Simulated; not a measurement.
## 1T-SnS2 under Al2SSe, AA: gap against applied field, fitted and tested on a withheld row

System: 1T-SnS2 under Al2SSe, AA, 3 S, 1 Sn, 1 Se and 2 Al in the cell. Cell as run: a = 3.648, b = 3.648, c = 29.478 Å, angles 90.0, 90.0, 120.0°, 7 atoms. From the study “Stack of 1T-SnS2 under Al2SSe, unshifted in a perpendicular field”.

Method: plane-wave DFT, PBE-D3(BJ), built-in PAW; response to a field along the normal, atoms held. The program's warnings: xc potential rough in thin density. Semilocal functionals give gaps that are too small, and excitons are not included. Spin-orbit coupling is left out, which matters for the bands of elements this heavy.

The smaller of the gaps on the path and on the k-mesh, counted as 0 under 0.03 eV.

Results; the value marked ? is withheld:

```
applied field (V/Å)  gap (eV)
               -0.2    1.1138
               -0.1         ?
                  0    0.7882
                0.1    0.6295
                0.2    0.4841
               0.35    0.3214
```

Q: What gap should the row at applied field = -0.1 V/Å hold? Fit a suitable law to the other rows.

**Law.** A field shifts band edges to first order where they sit on different layers and to second order through mixing, so the gap is fitted as a parabola in the field. In symbols, E_g = c0 + c1 F + c2 F², with gap in eV.

**Fit.** Least squares on 5 rows gives c0 = 0.77872, c1 = -1.55536 and c2 = 0.674404.

| applied field (V/Å) | computed | fit | computed − fit |
| --- | --- | --- | --- |
| -0.2 | 1.1138 | 1.11677 | -0.00297 |
| 0 | 0.7882 | 0.77872 | 0.00948 |
| 0.1 | 0.6295 | 0.62993 | -0.00043 |
| 0.2 | 0.4841 | 0.49462 | -0.01052 |
| 0.35 | 0.3214 | 0.31696 | 0.00444 |

The linear term is -1.56 eV per V/Å and the quadratic one 0.674 eV per (V/Å)².

**Prediction.** At applied field = -0.1 V/Å the law predicts 0.94100 eV. The computed value is 0.9508 eV, 0.00980 above the prediction (1.0 % of it). The row lies between fitted rows, so this is an interpolation. The miss is 1.4 times the rms residual of the fit, 0.00677.

Measured cost of this study's runs, whether or not they are used above (PBE-D3(BJ), Al2SnSeS3, 7 atoms, k-mesh 18×18×1, cutoff 420 eV), all on 4 threads of Arm Neoverse V1, shared host:

| run | runs | wall time |
| --- | --- | --- |
| SCF, bands and DOS | 2 | 44 to 45 s each |
| SCF and bands | 4 | 24 to 25 s each |

[Logs are printed without paths, hosts, clocks, repeated set-up lines and the standing remarks that a program may print on its own settings, such as how far it seeks lower states.]

[Hosts, paths, dates, database ids (printed as entryN), source tags and the programs' standing remarks are cut or masked in the printed files.]

[Maps of the electrostatic potential energy from the program leave out the sawtooth potential of an applied field or a dipole correction, so their vacuum need not be flat; planar profiles and work functions include it.]
